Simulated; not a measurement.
# Calculated records

```
Electron–phonon scattering in SrAlCu in the AlB2 type
1.0
     4.31684    0.00000    0.00000
    -2.15842    3.73849    0.00000
     0.00000    0.00000    4.46402
Sr Al Cu
1 1 1
Direct
  0.00000 0.00000 0.00000
  0.33333 0.66667 0.50000
  0.66667 0.33333 0.50000
# method: DFT PBEsol, scalar-relativistic, plane waves, PAW; PAW set soft_1
# program: unnamed code
# settings of one run: cutoff 420 eV, 9×9×6 k-mesh, Methfessel-Paxton occupations, smearing width 0.2 eV, 12×12×12 scattering mesh, 3×3×2 q-mesh, PAW set soft 1
# cost: 9 runs, 24 min in all on 4 threads of Intel Xeon Platinum 8488C (Sapphire Rapids), shared host (the runs of this entry)
# notes: The structure was built from a prototype and need not be the compound’s stable phase. In doubt: the program doubts the meshes or the phonons of the coupling sums (in some of the runs), which bears on λ, Tc and transport values. The program’s warnings: eigensolver not converged and phonon interpolation lacks quadrupole term. The resistivity is not converged: the component that moves most changes by 22 % between the two finest meshes at 300 K. The structure is a hand-built model. In the run quoted no mode is imaginary at the wavevectors of the 3×3×2 mesh; another run of the session found or stopped at an imaginary mode. [rest of the remark cut]
# run: PBEsol, q 3×3×2, k 9×9×6, scattering 12×12×12
# coupling constant λ: 0.520
# log mean phonon energy ħω_log: 10.4 meV
# states at the Fermi level: 1.01 states/eV/spin/cell
# Drude plasma energy: 6.04, 6.04, 4.81 eV (xx, yy, zz)
# Hall coefficient at 300 K: 11, 11, 16 (field along x, y, z) × 10⁻¹¹ m³/C
# change between its two finest scattering meshes: λ 139 %, resistivity at 300 K 22 %
# time of that run: 10 min
```

[Logs are printed without paths, hosts, clocks, repeated set-up lines and the standing remarks that a program may print on its own settings, such as how far it seeks lower states.]

[Hosts, paths, dates, database ids (printed as entryN), source tags and the programs' standing remarks are cut or masked in the printed files.]
